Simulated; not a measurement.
# Simulated STM of Pb(310), part 2 of 2

Wanted: filled- and empty-state images of Pb(310).

Plane-wave DFT, LDA, built-in PAW (the session's first sound run).

So far, work function, upper face (eV): step 2 (relaxation) 4.04.

## Step 3: Images and spectra (continued)

Band density in the cb plane at fractional x = 0.000, with atoms of Pb within 0.2 Å of it.

Ten steps, logarithmic in the rise over the least value, from '0' (0.000 Å⁻³) to '9' (0.060 Å⁻³), each cell a mean:
```
01123456667777777777887776666666654321100000
00123455666667778877787777666665544321000000
00123445666776777887777777666655543211000000
00122345566776887887667777666665443210000000
00112344566776887887556677777766543210000000
00012234456777777876556778888876543210000000
00011223455677778776566788777887643210000000
00001123345567777766567887898787643210000000
00001123344556667776667887998787643210000000
00001123445556667777777887887787653210000000
00001233455555667777777788777887654321000000
00011234566665667788777777777877654321000000
00012346777776667777777667778888765432100000
00113457888887777787776566788888876542100000
00123568887788777777876566788777887643100000
00124578888878887788876667787798788653210000
00124578889988887777777777786899788753210000
00124578878978887666788877787699898753210000
01124567876678876656888877777777887643110000
01123567777788776667887777777888887542100000
01123456777777776667877776667777766432100000
```
Columns run along c (16.0 Å, from fractional 0.22 to 0.84 of the cell), rows up along b (7.8 Å). Atoms in or near the plane, at fractional coordinates: Pb at (0.36, 0.20), Pb at (0.42, 0.80), Pb at (0.48, 0.40), Pb at (0.54, 0.99), Pb at (0.60, 0.59), Pb at (0.65, 0.20).

By hand: a state at energy E under a flat barrier decays with κ = 0.512 √(barrier in eV) Å⁻¹. For the window at +0.05 V the mean barrier is 4.05 − (+0.03) = 4.02 eV, so κ = 1.03 Å⁻¹ for states at the zone centre; the fit gives 1.07 Å⁻¹. It is larger, as for states with momentum along the surface, which decay faster.

Over the biases and setpoints the corrugation runs from 0.68 to 1.5 Å.

## Step 4: Another functional: hamiltonian.xc = "rpbe"

This step: plane-wave DFT, RPBE, built-in PAW; Tersoff-Hamann images, but for the change named below.

The geometry is kept and the functional is RPBE; other changes against the main runs: but for the change named below files.

input.yaml

```yaml
crystal:
  lattice:
    - [4.95, 0.0, 0.0]
    - [0.0, 7.82663721, 0.0]
    - [0.0, 0.0, 25.6093009298]
  atoms:
    - { symbol: Pb, position: [0.5, 0.9, 0.331910661] }
    - { symbol: Pb, position: [0.0, 0.2, 0.362472359] }
    - { symbol: Pb, position: [0.5, 0.5, 0.393034057] }
    - { symbol: Pb, position: [0.0, 0.8, 0.423595755] }
    - { symbol: Pb, position: [0.5, 0.0984892817, 0.4447371657] }
    - { symbol: Pb, position: [0.0, 0.3991096361, 0.4755154767] }
    - { symbol: Pb, position: [0.5, 0.6933805367, 0.5137020866] }
    - { symbol: Pb, position: [0.0, -0.0056957999, 0.5375014072] }
    - { symbol: Pb, position: [0.5, 0.2973867561, 0.5670003035] }
    - { symbol: Pb, position: [0.0, 0.5949323729, 0.5952138639] }
    - { symbol: Pb, position: [0.5, 0.9155007623, 0.6232163711] }
    - { symbol: Pb, position: [0.0, 0.2038681212, 0.645660805] }
kpoints:
  mp_grid: { grid: [12, 8, 1] }
hamiltonian:
  xc: rpbe
scf:
  occupations: { method: fermi_dirac, width: 0.05 }
  convergence: { dr2_threshold: 1.0e-09 }
  n_extra_bands: 25
efield:
  axis: 3
  dipole_correction: true
  ramp_position: 0.97
  ramp_width: 0.06
output:
  band_densities: [{ e_range: [-0.4, 0] }, { e_range: [0, 0.4] }]
  write_potential: true
  write_density: true
  volumetric_format: npy
```

The run is started by

```
dft run input.yaml --threads 4 --pin off --max-ram 6144MiB --backend cpu --events-out ev --progress --plain --runs-dir out
```

Run time: 1.8 min. Hardware: 4 threads of Intel Xeon Platinum 8488C (Sapphire Rapids), shared host; peak memory 4.9 GiB; 7.1 min of CPU time.

Numbers from this step:

- energy at zero smearing: -143058.1075 eV
- work function, upper face: 3.606 eV
- work function, lower face: 3.559 eV
- dipole along the normal: -0.01015 e·Å
- decay constant at -0.4 V: 1.037 Å⁻¹
- decay constant at +0.4 V: 0.9676 Å⁻¹
- step between the vacuum levels: 0.04741 eV

Tip height over the top atom over a1 and a2. Constant current at the density 9.993e-05 e/Å^3, sample bias -0.4 V.

Ten even steps from '0' (2.17 Å) to '9' (3.51 Å):
```
666666666666666666
555555556665555555
555555555555555555
444445555555554444
333444455555444433
333344444444444333
333333344444333333
333333333333333333
333222222222222233
333222221112222233
333222111111122233
333322100000122333
444332100000123344
555433210001233455
665543210001234556
776654321112345667
887765432123456778
888876543234567888
999877643334677899
999887654445678899
999987654445678999
999987765556778999
999987765556778999
999887665556678899
998877665556677889
888777666566677788
777766666666666777
```
Columns: a1 from 0 to 0.944; rows upwards: a2 from 0 to 0.963.

Tip height over the top atom over a1 and a2. Constant current at the density 1.875e-04 e/Å^3, sample bias +0.4 V.

Values in Å, 12 rows by 16 columns, each cell a mean:
```
2.82 2.81 2.81 2.80 2.79 2.79 2.79 2.80 2.80 2.80 2.79 2.79 2.79 2.80 2.81 2.81
2.38 2.40 2.44 2.50 2.57 2.63 2.67 2.70 2.71 2.70 2.67 2.62 2.56 2.50 2.44 2.39
2.15 2.17 2.22 2.29 2.37 2.44 2.49 2.53 2.54 2.53 2.49 2.43 2.36 2.29 2.22 2.17
2.18 2.18 2.18 2.19 2.21 2.24 2.26 2.28 2.29 2.28 2.26 2.23 2.21 2.19 2.18 2.18
2.38 2.37 2.33 2.27 2.21 2.14 2.07 2.03 2.01 2.03 2.08 2.14 2.21 2.28 2.33 2.37
2.76 2.74 2.68 2.60 2.49 2.35 2.21 2.08 2.03 2.09 2.22 2.37 2.50 2.61 2.69 2.74
3.15 3.13 3.08 3.00 2.89 2.75 2.60 2.46 2.41 2.48 2.62 2.77 2.90 3.01 3.09 3.13
3.43 3.41 3.36 3.29 3.19 3.07 2.93 2.81 2.75 2.82 2.94 3.08 3.20 3.30 3.37 3.41
3.57 3.56 3.51 3.44 3.35 3.23 3.11 2.99 2.95 3.00 3.12 3.25 3.36 3.45 3.52 3.56
3.58 3.57 3.52 3.46 3.37 3.25 3.13 3.03 2.98 3.04 3.14 3.27 3.38 3.47 3.53 3.57
3.47 3.45 3.41 3.35 3.26 3.16 3.05 2.96 2.93 2.97 3.06 3.17 3.27 3.36 3.42 3.46
3.23 3.21 3.18 3.12 3.05 2.98 2.92 2.87 2.86 2.88 2.92 2.99 3.06 3.13 3.18 3.21
```
Columns: a1 from 0 to 0.944; rows upwards: a2 from 0 to 0.963.

The work function comes to 3.61 eV, -0.44 eV from the first level.

## Step 5: Another functional: hamiltonian.xc = "r2scan"

This step: plane-wave DFT, r2SCAN, built-in PAW; Tersoff-Hamann images, but for the change named below.

The geometry is kept and the functional is r2SCAN; other changes against the main runs: but for the change named below files and cutoff 420 → 500.

input.yaml, as its differences from that of step 4:

```diff
@@ -21,3 +21,3 @@
 hamiltonian:
-  xc: rpbe
+  xc: r2scan
 scf:
```

It took 3 min on 4 threads; peak memory 5.5 GiB; 12 min of CPU time.

Numbers from this step:

```yaml
energy_at_zero_smearing: -143048.1897 eV
work_function_upper_face: 3.823 eV
work_function_lower_face: 3.768 eV
dipole_along_the_normal: -0.01188 e·Å
decay_constant_at_minus_0p4_v: 1.111 Å⁻¹
decay_constant_at_plus_0p4_v: 1.044 Å⁻¹
step_between_the_vacuum_levels: 0.05549 eV
```

Tip height over the top atom over a1 and a2. Constant current at the density 7.590e-05 e/Å^3, sample bias -0.4 V.

Ten even steps from '0' (2.26 Å) to '9' (3.48 Å), each cell a mean:
```
66666666666666666666
55555555555555555555
44444555555555554444
33344444555554444433
33333344444444433333
33333333333333333333
33222222222222222223
33222222221222222223
33322211110111122233
33332211000001122333
44433211000001123344
55544321100011234455
66665432110112345666
77776543211123456777
88887654322234567888
99988765433345678899
99998776544456778999
99998876554556788999
99998876555556788999
99988776655566778899
88887766655566677888
77777666665666667777
```
Columns: a1 from 0 to 0.95; rows upwards: a2 from 0 to 0.967.

Tip height over the top atom over a1 and a2. Constant current at the density 1.306e-04 e/Å^3, sample bias +0.4 V.

Ten even steps from '_' (2.11 Å) to '@' (3.56 Å), each cell a mean:
```
++++++++++++++==============++++++++++++
========================================
::::::--------==============--------::::
......::::::------------------::::::....
__........::::::----------::::::........
____..........::::::::::::::..........__
........................................
............__________________..........
::::::::....__________________....::::::
--------::::....__________....::::------
========----::::..______..::::----======
******++++====--::::::::::--====++++****
########****++====------====++****######
%%%%%%%%####**++++======++++**####%%%%%%
@@@@@@%%%%####**++++++++++**####%%%%@@@@
@@@@@@@@%%%%####**++++++**####%%%%@@@@@@
@@@@@@@@@@%%####**********####%%@@@@@@@@
@@@@@@@@@@%%####**********####%%@@@@@@@@
@@@@@@@@%%%%####****++****####%%%%@@@@@@
@@@@%%%%%%####****++++++****####%%%%%%@@
%%%%%%######****++++++++++****######%%%%
######******++++++++++++++++++******####
```
Columns: a1 from 0 to 0.95; rows upwards: a2 from 0 to 0.967.

The work function comes to 3.82 eV, -0.22 eV from the first level.

## Step 6: Varying the input

This step: plane-wave DFT, LDA, built-in PAW; Tersoff-Hamann images.

A run with a changed input: it repeats the earlier run that gave the images with kpoints.mp_grid.grid from [12, 8, 1] to [3, 2, 1]; its output block differs too.

input.yaml, as its differences from that of step 5:

```diff
@@ -19,5 +19,5 @@
 kpoints:
-  mp_grid: { grid: [12, 8, 1] }
+  mp_grid: { grid: [3, 2, 1] }
 hamiltonian:
-  xc: r2scan
+  xc: lda
 scf:
```

Wall time 14 s (4 threads); peak memory 1.9 GiB; 44 s of CPU time.

| quantity | this run | earlier run | difference |
| --- | --- | --- | --- |
| work function, upper face (eV) | 4.142 | 4.046 | 0.096 |
| work function, lower face (eV) | 4.104 | 3.993 | 0.11 |
| dipole along the normal (e·Å) | -0.008075 | -0.01131 | 0.0032 |
| decay constant at -0.4 V (Å⁻¹) | 1.102 | 1.117 | -0.015 |
| corrugation at -0.4 V, setpoint from 3 Å (Å) | 1.256 | 1.224 | 0.032 |
| decay constant at +0.4 V (Å⁻¹) | 1.109 | 1.053 | 0.056 |
| corrugation at +0.4 V, setpoint from 3 Å (Å) | 1.844 | 1.539 | 0.31 |

What moves beyond 0.01 in its unit (for the dipole 0.5 % and 5e-5 e·Å, for corrugations under 0.1 Å a tenth of their size): dipole along the normal (+0.00324 e·Å), corrugation at +0.4 V, setpoint from 3 Å (+0.306 Å), work function, lower face (+0.111 eV), work function, upper face (+0.0959 eV) and decay constant at +0.4 V (+0.0562 Å⁻¹), among others.

The change shows in the results, which are not taken further.

## Step 7: The same run with other settings

An input spoilt on purpose, to show how the run answers: it repeats the earlier run that gave the images with scf.max_iter to 5; its output block differs too.

input.yaml, as its differences from that of step 6:

```diff
@@ -19,3 +19,3 @@
 kpoints:
-  mp_grid: { grid: [3, 2, 1] }
+  mp_grid: { grid: [12, 8, 1] }
 hamiltonian:
@@ -26,2 +26,3 @@
   n_extra_bands: 25
+  max_iter: 5
 efield:
```

The job ended after 69 s (4 threads; peak memory 3.7 GiB).

Residual by cycle:

cycle, log10 residual and a bar from the least value:
```
        1       -1.1 ##############################
        2       -1.7 ##########################
        3       -2.8 #################
        4       -3.9 ########
        5       -5.1
```

After 5 cycles the residual stands at 8.5e-6. The cap of 5 cycles in the input ended the loop.

The program's message: “Error: did not converge after 5 iterations: dr2 = 8.51e-6 (threshold 1.00e-9), under the density mixer `msr1`, which `scf.mixing.algorithm: auto` chose by the deck's other keys (type `scf.mixing.algor …”

The fault put into the input: too few SCF iterations.

## Step 8: Outcome

```yaml
work_function: 4.05 eV
filled_states_sample_bias_minus_0p05_v_setpoint_the_mean_density_at_3_a: corrugation 1.1 Å, highest over Pb
filled_states_sample_bias_minus_0p05_v_setpoint_the_mean_density_at_4p5_a: corrugation 0.68 Å, highest over Pb
filled_states_sample_bias_minus_0p4_v_setpoint_the_mean_density_at_3_a: corrugation 1.2 Å, highest over Pb
filled_states_sample_bias_minus_0p4_v_setpoint_the_mean_density_at_4p5_a: corrugation 0.75 Å, highest over Pb
filled_states_sample_bias_minus_1p2_v_setpoint_the_mean_density_at_3_a: corrugation 1.3 Å, highest over Pb
filled_states_sample_bias_minus_1p2_v_setpoint_the_mean_density_at_4p5_a: corrugation 0.84 Å, highest over Pb
empty_states_sample_bias_plus_0p05_v_setpoint_the_mean_density_at_3_a: corrugation 1.3 Å, highest over Pb
empty_states_sample_bias_plus_0p05_v_setpoint_the_mean_density_at_4p5_a: corrugation 1.0 Å, highest over Pb
empty_states_sample_bias_plus_0p4_v_setpoint_the_mean_density_at_3_a: corrugation 1.5 Å, highest over Pb
empty_states_sample_bias_plus_0p4_v_setpoint_the_mean_density_at_4p5_a: corrugation 1.1 Å, highest over Pb
empty_states_sample_bias_plus_1p2_v_setpoint_the_mean_density_at_3_a: corrugation 1.4 Å, highest over Pb
empty_states_sample_bias_plus_1p2_v_setpoint_the_mean_density_at_4p5_a: corrugation 0.91 Å, highest over Pb
```

**Reading.** The bright spots lie over Pb in the filled states and over Pb in the empty states, with corrugations from 0.68 to 1.5 Å. Between 3 and 5 Å the density falls as exp(−2κz) with κ from 1.00 to 1.15 Å⁻¹, so the current drops by a factor of 7.4 to 10 per ångström. On this stepped face the corrugation is mostly the profile of the step. Windows of 0.1 eV or less hold few states of the mesh, so their images are sensitive to sampling. The Tersoff-Hamann model takes an s-wave tip and leaves out forces between tip and sample. The in-plane cell was held at the value typed in, not relaxed. Spin-orbit coupling is left out, which matters for the bands of elements this heavy.

[Logs are printed without paths, hosts, clocks, repeated set-up lines and the standing remarks that a program may print on its own settings, such as how far it seeks lower states.]

[Hosts, paths, dates, database ids (printed as entryN), source tags and the programs' standing remarks are cut or masked in the printed files.]
